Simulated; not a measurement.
Computed results, one entry a study.

**A hypothetical structure for Zn3WS4**

It takes space group P-43m (No. 215, cubic). The conventional cell has a = 5.478 Å, b = 5.478 Å, c = 5.478 Å, α = 90.00°, β = 90.00°, γ = 90.00°. Nearest to W lie 4 S at 2.33 Å. Zn has 4 S at 2.39 Å nearest. S has 1 W at 2.33 Å and 3 Zn at 2.39 Å nearest. Farther neighbours and most contacts between anions are not listed.

```
W Zn S
1.0
     5.47760    0.00000    0.00000
     0.00000    5.47760    0.00000
     0.00000    0.00000    5.47760
W Zn S
1 3 4
Direct
  0.00000 0.00000 0.00000
  0.00000 0.50000 0.50000
  0.50000 0.00000 0.50000
  0.50000 0.50000 0.00000
  0.24548 0.24548 0.24548
  0.24548 0.75452 0.75452
  0.75452 0.24548 0.75452
  0.75452 0.75452 0.24548
```

```yaml
method: DFT, PBE, plane-wave PAW, files of the set soft_1, scalar-relativistic, no spin, cell and ions relaxed at zero pressure; PAW set soft_1 (and 1 further level or step)
program: unnamed code
settings_of_one_run: cutoff 420 eV, 5×5×5 k-mesh, Fermi-Dirac occupations, smearing width 0.05 eV, PAW set soft 1
cost: 2 runs, 32 s in all on 4 threads of Arm Neoverse V1, shared host (the runs of this entry)
notes: Bands cross the Fermi level, so it is a metal or semimetal at this level. Semilocal functionals can close a small real gap, so this isn’t settled for compounds with anions. Spin-orbit coupling is left out, which can matter for elements this heavy. The runs have no spin, and magnetism wasn’t tested.
space_group_relaxed: P-43m
conventional_cell: a = 5.478, b = 5.478, c = 5.478 Å; α = 90.0°, β = 90.0°, γ = 90.0°
volume_per_atom: 20.54 Å³ (guess 22.52)
```

Zn3WS4 relaxes to P-43m with a = 5.478, b = 5.478 and c = 5.478 Å. The guessed volume was 10 % too large.

[Logs are printed without paths, hosts, clocks, repeated set-up lines and the standing remarks that a program may print on its own settings, such as how far it seeks lower states.]

[Hosts, paths, dates, database ids (printed as entryN), source tags and the programs' standing remarks are cut or masked in the printed files.]
